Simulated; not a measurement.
# TeWSe (2H monolayer (Janus)): band gap by G0W0 on HSE06, part 2 of 2

Wanted: the fundamental gap of TeWSe (2H monolayer (Janus)) with a many-body correction, and what it costs.

HSE06, then G0W0 on it, plane waves, PAW. Known limits of the many-body steps: not at the basis limit; coarse mesh for a sheet; no spin-orbit coupling.

So far. Step 2 (The starting point: HSE06): The gap is indirect, with the least direct gap 0.005 eV higher.

In doubt: masses and optical values from hybrid runs of this build are listed as unsure, which bears on the screening that GW takes from such a start.

## (3) G0W0 on the 6×6×1 mesh

Now the one-shot GW correction: screening in the RPA, then the self-energy of the levels asked for. This step takes PAW set soft_1 files.

This step: G0W0 on HSE06, plane waves, PAW; PAW set soft_1.

File input.yaml:

```yaml
crystal:
  lattice:
    - [3.3814410947, 0.0, 0.0]
    - [-1.6907205473, 2.9284138894, 0.0]
    - [0.0, 0.0, 30.2]
  atoms:
    - { symbol: W, position: [0.3333333333, 0.6666666667, 0.5041438532] }
    - { symbol: Se, position: [0.6666666667, 0.3333333333, 0.5577226774] }
    - { symbol: Te, position: [0.6666666667, 0.3333333333, 0.4422773226] }
  periodic: [true, true, false]
kpoints:
  mp_grid: { grid: [6, 6, 1] }
hamiltonian:
  xc: hse06
  pseudopotentials: { kind: paw, paw: { folder: soft_1 } }
scf:
  occupations: { method: fixed }
gw:
  n_empty_bands: 269
  ecut_chi: 54.0
  qp_bands: [v2, c2]
  qp_kpoints: band_edges
  screening: { model: contour_deformation }
```

Command:

```console
$ dft run input.yaml --threads 4 --pin off --max-ram 17510MiB --backend cpu --events-out ev --progress --plain --runs-dir out
```

Numbers of over 12 decimals in the logs are rounded to 6 here.

What it wrote:

```text
[...]
Crystal: 3 atoms, lattice volume = 299.048 Å³
Basis set: ecut = 420 eV, 5885 PW (Γ)
Bands: 28, of which v1, the nominal top of the filled ones, is band 23 counted from 1 (22 counted from 0)
Symmetry: 6 space group operations
[...]
k-points: 7 of 36 (time reversal used)
[...]
SCF iter   8: F=-22835.873933 eV  HF=-22835.873964 eV  |F-HF|=3.04e-5  |Δ(HF+E_count)|=   3.94e-4  Δρ=1.26e-4  dr2=5.16e-5  ethr=1.16e-7  ⟨swp⟩=4.3  Hψ=1077  notcnv=0
SCF 1 stopped early in 8 iterations: F = -22835.873933 eV  dr2 = 5.16e-5
[...]
Frozen-core exchange: fock
SCF iter   1: F=—  HF=-22842.740158 eV  |F-HF|=—  |Δ(HF+E_count)|=         —  Δρ=3.22e-3  dr2=6.56e-2  ethr=1.12e-6  ⟨swp⟩=11.7  Hψ=1068  notcnv=0
[...]
SCF iter   6: F=-22842.731208 eV  HF=-22842.731211 eV  |F-HF|=3.09e-6  |Δ(HF+E_count)|=   2.15e-5  Δρ=2.27e-5  dr2=6.50e-6  ethr=1.21e-7  ⟨swp⟩=3.7  Hψ=528  notcnv=0
SCF 2 stopped early in 6 iterations: F = -22842.731208 eV  dr2 = 6.50e-6
hybrid outer 1: dexx = +8.952e-3 eV, tail = 8.39e-5 eV
[...]
Frozen-core exchange: fock
SCF iter   1: F=—  HF=-22842.731390 eV  |F-HF|=—  |Δ(HF+E_count)|=         —  Δρ=2.73e-5  dr2=1.73e-6  ethr=9.12e-7  ⟨swp⟩=3.6  Hψ=452  notcnv=0
[...]
SCF iter   3: F=-22842.731391 eV  HF=-22842.731391 eV  |F-HF|=2.01e-8  |Δ(HF+E_count)|=   1.42e-7  Δρ=3.99e-6  dr2=9.03e-8  ethr=6.29e-11  ⟨swp⟩=3.0  Hψ=979  notcnv=0  defer=1
SCF 3 converged in 3 iterations: F = -22842.731391 eV  dr2 = 9.03e-8
[...]
NSCF: frozen V_eff on 7 k-points
Exchange-term sweep: 0 of 7 (spin, k) points
Exchange-term sweep: 1 of 7 (spin, k) points
Exchange-term sweep: 2 of 7 (spin, k) points
Exchange-term sweep: 3 of 7 (spin, k) points
Exchange-term sweep: 4 of 7 (spin, k) points
Exchange-term sweep: 5 of 7 (spin, k) points
Exchange-term sweep: 6 of 7 (spin, k) points
Exchange-term sweep: 7 of 7 (spin, k) points
G₀W₀ screening: q 1/7
[... further progress lines ...]
[...]
Free energy (F): -22842.731391 eV
Frozen-core exchange: fock
[...]
Internal energy: -22842.731391 eV  (E = F + TS)
E sigma→0 (E₀):  -22842.731391 eV
Fermi energy:    -5.264149 eV
[...]
--- Band table (eV; the first three rows and the last of 7) ---
  k-point 0: bands = [... 19 lower, -7.8188, -6.1988, -6.1988, -5.5901, -1.6492, -1.6492]
  k-point 1: bands = [... 19 lower, -7.6335, -6.7442, -6.5882, -5.7828, -2.5423, -2.0185]
  k-point 2: bands = [... 19 lower, -8.0847, -7.4612, -6.5414, -6.2254, -2.9126, -2.4484]
  k-point 6: bands = [... 19 lower, -9.1922, -9.0314, -7.6902, -5.2641, -3.2998, -2.2554]
  the weakly bound empty levels are not read free of the cell's end (exact_exchange)
  guard bands above this table: 3 of the run's 28 bands. The solve was not asked for them (output.publish_guard_bands: true or output.eigenvalues: true publishes all)
--- G₀W₀: contour deformation, 6 samples at zero and on the imaginary axis and 2 off it, 36 q-points, 269 empty bands' worth ---
  eigenvalues of the whole cell's RPA ε∞ on this k-mesh (on a slab, of 1 + 4πα/V) = 1.1845, 3.7992, 3.7992; static W/v taken at q = 0 is 0.466970
  gw.qp_kpoints: band_edges: 7 of 7 stored k-points solved, in 1 pass; an edge of the gap read off the rows below is read off those points alone
    ik  band        ε_KS         Σx   Σc(E_QP)       V_xc       Z   E_QP_lin       E_QP  E_QP is
     0    22     -6.1988   -19.6468     1.1391   -18.7890  0.7578    -5.9189    -5.9174  root
     0    23     -5.5901   -17.6580     0.9316   -16.8466  0.7563    -5.4702    -5.4699  root
     0    24     -1.6492   -13.5798    -3.4380   -17.5613  0.7532    -1.0973    -1.1057  root
     0    25     -1.6492   -13.5798    -3.4380   -17.5613  0.7532    -1.0973    -1.1057  root
     1    22     -6.5882   -19.2061     1.3174   -18.1598  0.7521    -6.3186    -6.3171  root
     1    23     -5.7828   -18.2279     1.0954   -17.3067  0.7536    -5.6091    -5.6085  root
     1    24     -2.5423   -12.0618    -3.2367   -15.7564  0.7653    -2.0791    -2.0844  root
     1    25     -2.0185   -12.9511    -3.5099   -16.9801  0.7657    -1.4926    -1.4995  root
     2    22     -6.5414   -17.9492     1.3240   -16.8163  0.7443    -6.3512    -6.3503  root
     2    23     -6.2254   -18.2788     1.3793   -17.1076  0.7621    -6.0182    -6.0173  root
     2    24     -2.9126   -12.8293    -3.3824   -16.6781  0.7590    -2.4411    -2.4464  root
     2    25     -2.4484   -14.6995    -3.5256   -18.7580  0.7478    -1.9079    -1.9155  root
     3    22     -6.3862   -17.2739     1.3391   -16.0616  0.7543    -6.2597    -6.2594  root
     3    23     -5.9250   -17.4990     1.3850   -16.2785  0.7716    -5.7610    -5.7605  root
     3    24     -2.4213   -16.0141    -3.8737   -20.4290  0.7372    -1.8719    -1.8801  root
     3    25     -2.3107   -12.8917    -3.7048   -17.0240  0.7486    -1.8780    -1.8833  root
     4    22     -6.8223   -17.4927     1.6841   -15.9256  0.7629    -6.7056    -6.7053  root
     4    23     -5.8776   -18.7293     1.1532   -17.7938  0.7529    -5.6608    -5.6599  root
     4    24     -3.2738   -12.6332    -3.0915   -16.2106  0.7661    -2.7828    -2.7880  root
     4    25     -2.3509   -13.8807    -3.6505   -18.0183  0.7485    -1.8571    -1.8638  root
     5    22     -7.4126   -17.9548     2.0057   -16.0862  0.7507    -7.2761    -7.2756  root
     5    23     -5.7025   -17.8068     0.8743   -17.0938  0.7565    -5.5417    -5.5412  root
     5    24     -2.8474   -13.7188    -3.3447   -17.5542  0.7550    -2.3509    -2.3567  root
     5    25     -2.1364   -15.2560    -3.9800   -19.7431  0.7361    -1.6214    -1.6295  root
     6    22     -7.6902   -18.6282     2.1048   -16.7062  0.7408    -7.5083    -7.5074  root
     6    23     -5.2641   -17.7123     0.4688   -17.3775  0.7569    -5.1304    -5.1301  root
     6    24     -3.2998   -15.0336    -3.3131   -18.9143  0.7517    -2.7251    -2.7322  root
     6    25     -2.2554   -12.4292    -3.4724   -16.3675  0.7629    -1.7841    -1.7895  root
```

The job ended after 5.5 min (4 threads of Arm Neoverse V1, shared host; peak memory 6.4 GiB; 21 min of CPU time).

Numbers from this step:

| Quantity | Value |
| --- | --- |
| bands summed | 292 |
| plane waves in the screening matrix | 241 |
| q-points in the mesh | 36 |
| G0W0 gap on the mesh | 2.342 eV |
| k of the valence top | 0.3333, 0.3333, 0 |
| k of the conduction bottom | 0.1667, 0.1667, 0 |
| starting gap on the mesh | 1.964 eV |
| Z at the valence top | 0.7569 |
| Z at the conduction bottom | 0.7661 |
| least direct G0W0 gap on the computed points | 2.398 eV |

The gap on the mesh goes from 1.96 eV to 2.34 eV, a correction of +0.38 eV, though a band edge has moved to another state.

Limits: finite bands, cutoff and mesh; coarse mesh for a sheet; no spin-orbit coupling. v1 is the top filled band, c1 the lowest empty one. The levels before and after the correction (eV, zero at the valence-band top of each column):

```tsv
	conduction bottom	valence top
HSE06	1.96	0.00
G0W0	2.34	0.00
```

```tsv
	level	occupation	energy (eV)
HSE06	(0.167 0.167 0) v2	2	-1.558
HSE06	(0.167 0.167 0) v1	2	-0.613
HSE06	(0.167 0.167 0) c1	0	1.990
HSE06	(0.167 0.167 0) c2	0	2.913
HSE06	(0.333 0.333 0) v2	2	-2.426
HSE06	(0.333 0.333 0) v1	2	0.000
HSE06	(0.333 0.333 0) c1	0	1.964
HSE06	(0.333 0.333 0) c2	0	3.009
G0W0	(0.167 0.167 0) v2	2	-1.575
G0W0	(0.167 0.167 0) v1	2	-0.530
G0W0	(0.167 0.167 0) c1	0	2.342
G0W0	(0.167 0.167 0) c2	0	3.266
G0W0	(0.333 0.333 0) v2	2	-2.377
G0W0	(0.333 0.333 0) v1	2	0.000
G0W0	(0.333 0.333 0) c1	0	2.398
G0W0	(0.333 0.333 0) c2	0	3.341
```

How the two edges are built up, in eV (the quasiparticle level is the starting level plus Σx plus Σc less Vxc):

```tsv
run	edge	start	Σx	Σc	Vxc	Z	QP
G0W0	valence top	-5.26	-17.71	0.47	-17.38	0.76	-5.13
G0W0	conduction bottom	-3.27	-12.63	-3.09	-16.21	0.77	-2.79
```

For a hybrid start, Vxc holds its share of exact exchange. Where G0W0 reorders the edges (G0W0), the two states listed lie further apart at the start than the starting gap.

## (4) Summary of results

```
HSE06 gap            : 1.96 eV, indirect (only 5 meV under the direct gap)
G0W0 gap on the mesh : 2.34 eV, from k = (0.333, 0.333, 0.000) to k = (0.167, 0.167, 0.000)
GW settings          : 6×6×1 mesh, 269 empty bands, screening to 54 eV, PAW set soft_1 files
known limits         : not at the basis limit; coarse mesh for a sheet; no spin-orbit coupling
```

In words: G0W0 changes the gap by +0.38 eV, from 1.96 eV to 2.34 eV on the mesh. The two states that bound the G0W0 gap shift by +0.13 and +0.49 eV on the run's own scale; in a sheet such absolute shifts are far from their band limit. G0W0 reorders the edges: its gap runs from (0.333, 0.333, 0.000) to (0.167, 0.167, 0.000), states that lie 1.99 eV apart in HSE06. Like for like they move by +0.35 eV; the correction varies over the zone, so a rigid shift is only rough here. Z is 0.76 and 0.77 at the edges, as usual for well-defined quasiparticles. The GW step took 5.5 min, about 4.1 times the 80 s of the HSE06 step. Bands and cutoff are finite, so the gap is not at the basis limit. The miss can reach some tenths of an eV and take either sign; the mesh is an error of its own. The mesh in the plane is coarse for a sheet; gap and any exciton binding can still move on denser ones. The many-body steps are scalar-relativistic: spin-orbit coupling is not in them.

[Paths, hosts, dates, memory and timing lines, banners, echoed tables and standing remarks are left out of the program output.]

[Logs are printed without paths, hosts, clocks, repeated set-up lines and the standing remarks that a program may print on its own settings, such as how far it seeks lower states.]

[Runs of the session that timed out or met a known fault of the program may be left out.]

[Cells called generated may have been cut or substituted from an entry of the Crystallography Open Database or the Materials Project.]

[Hosts, paths, dates, database ids (printed as entryN), source tags and the programs' standing remarks are cut or masked in the printed files.]
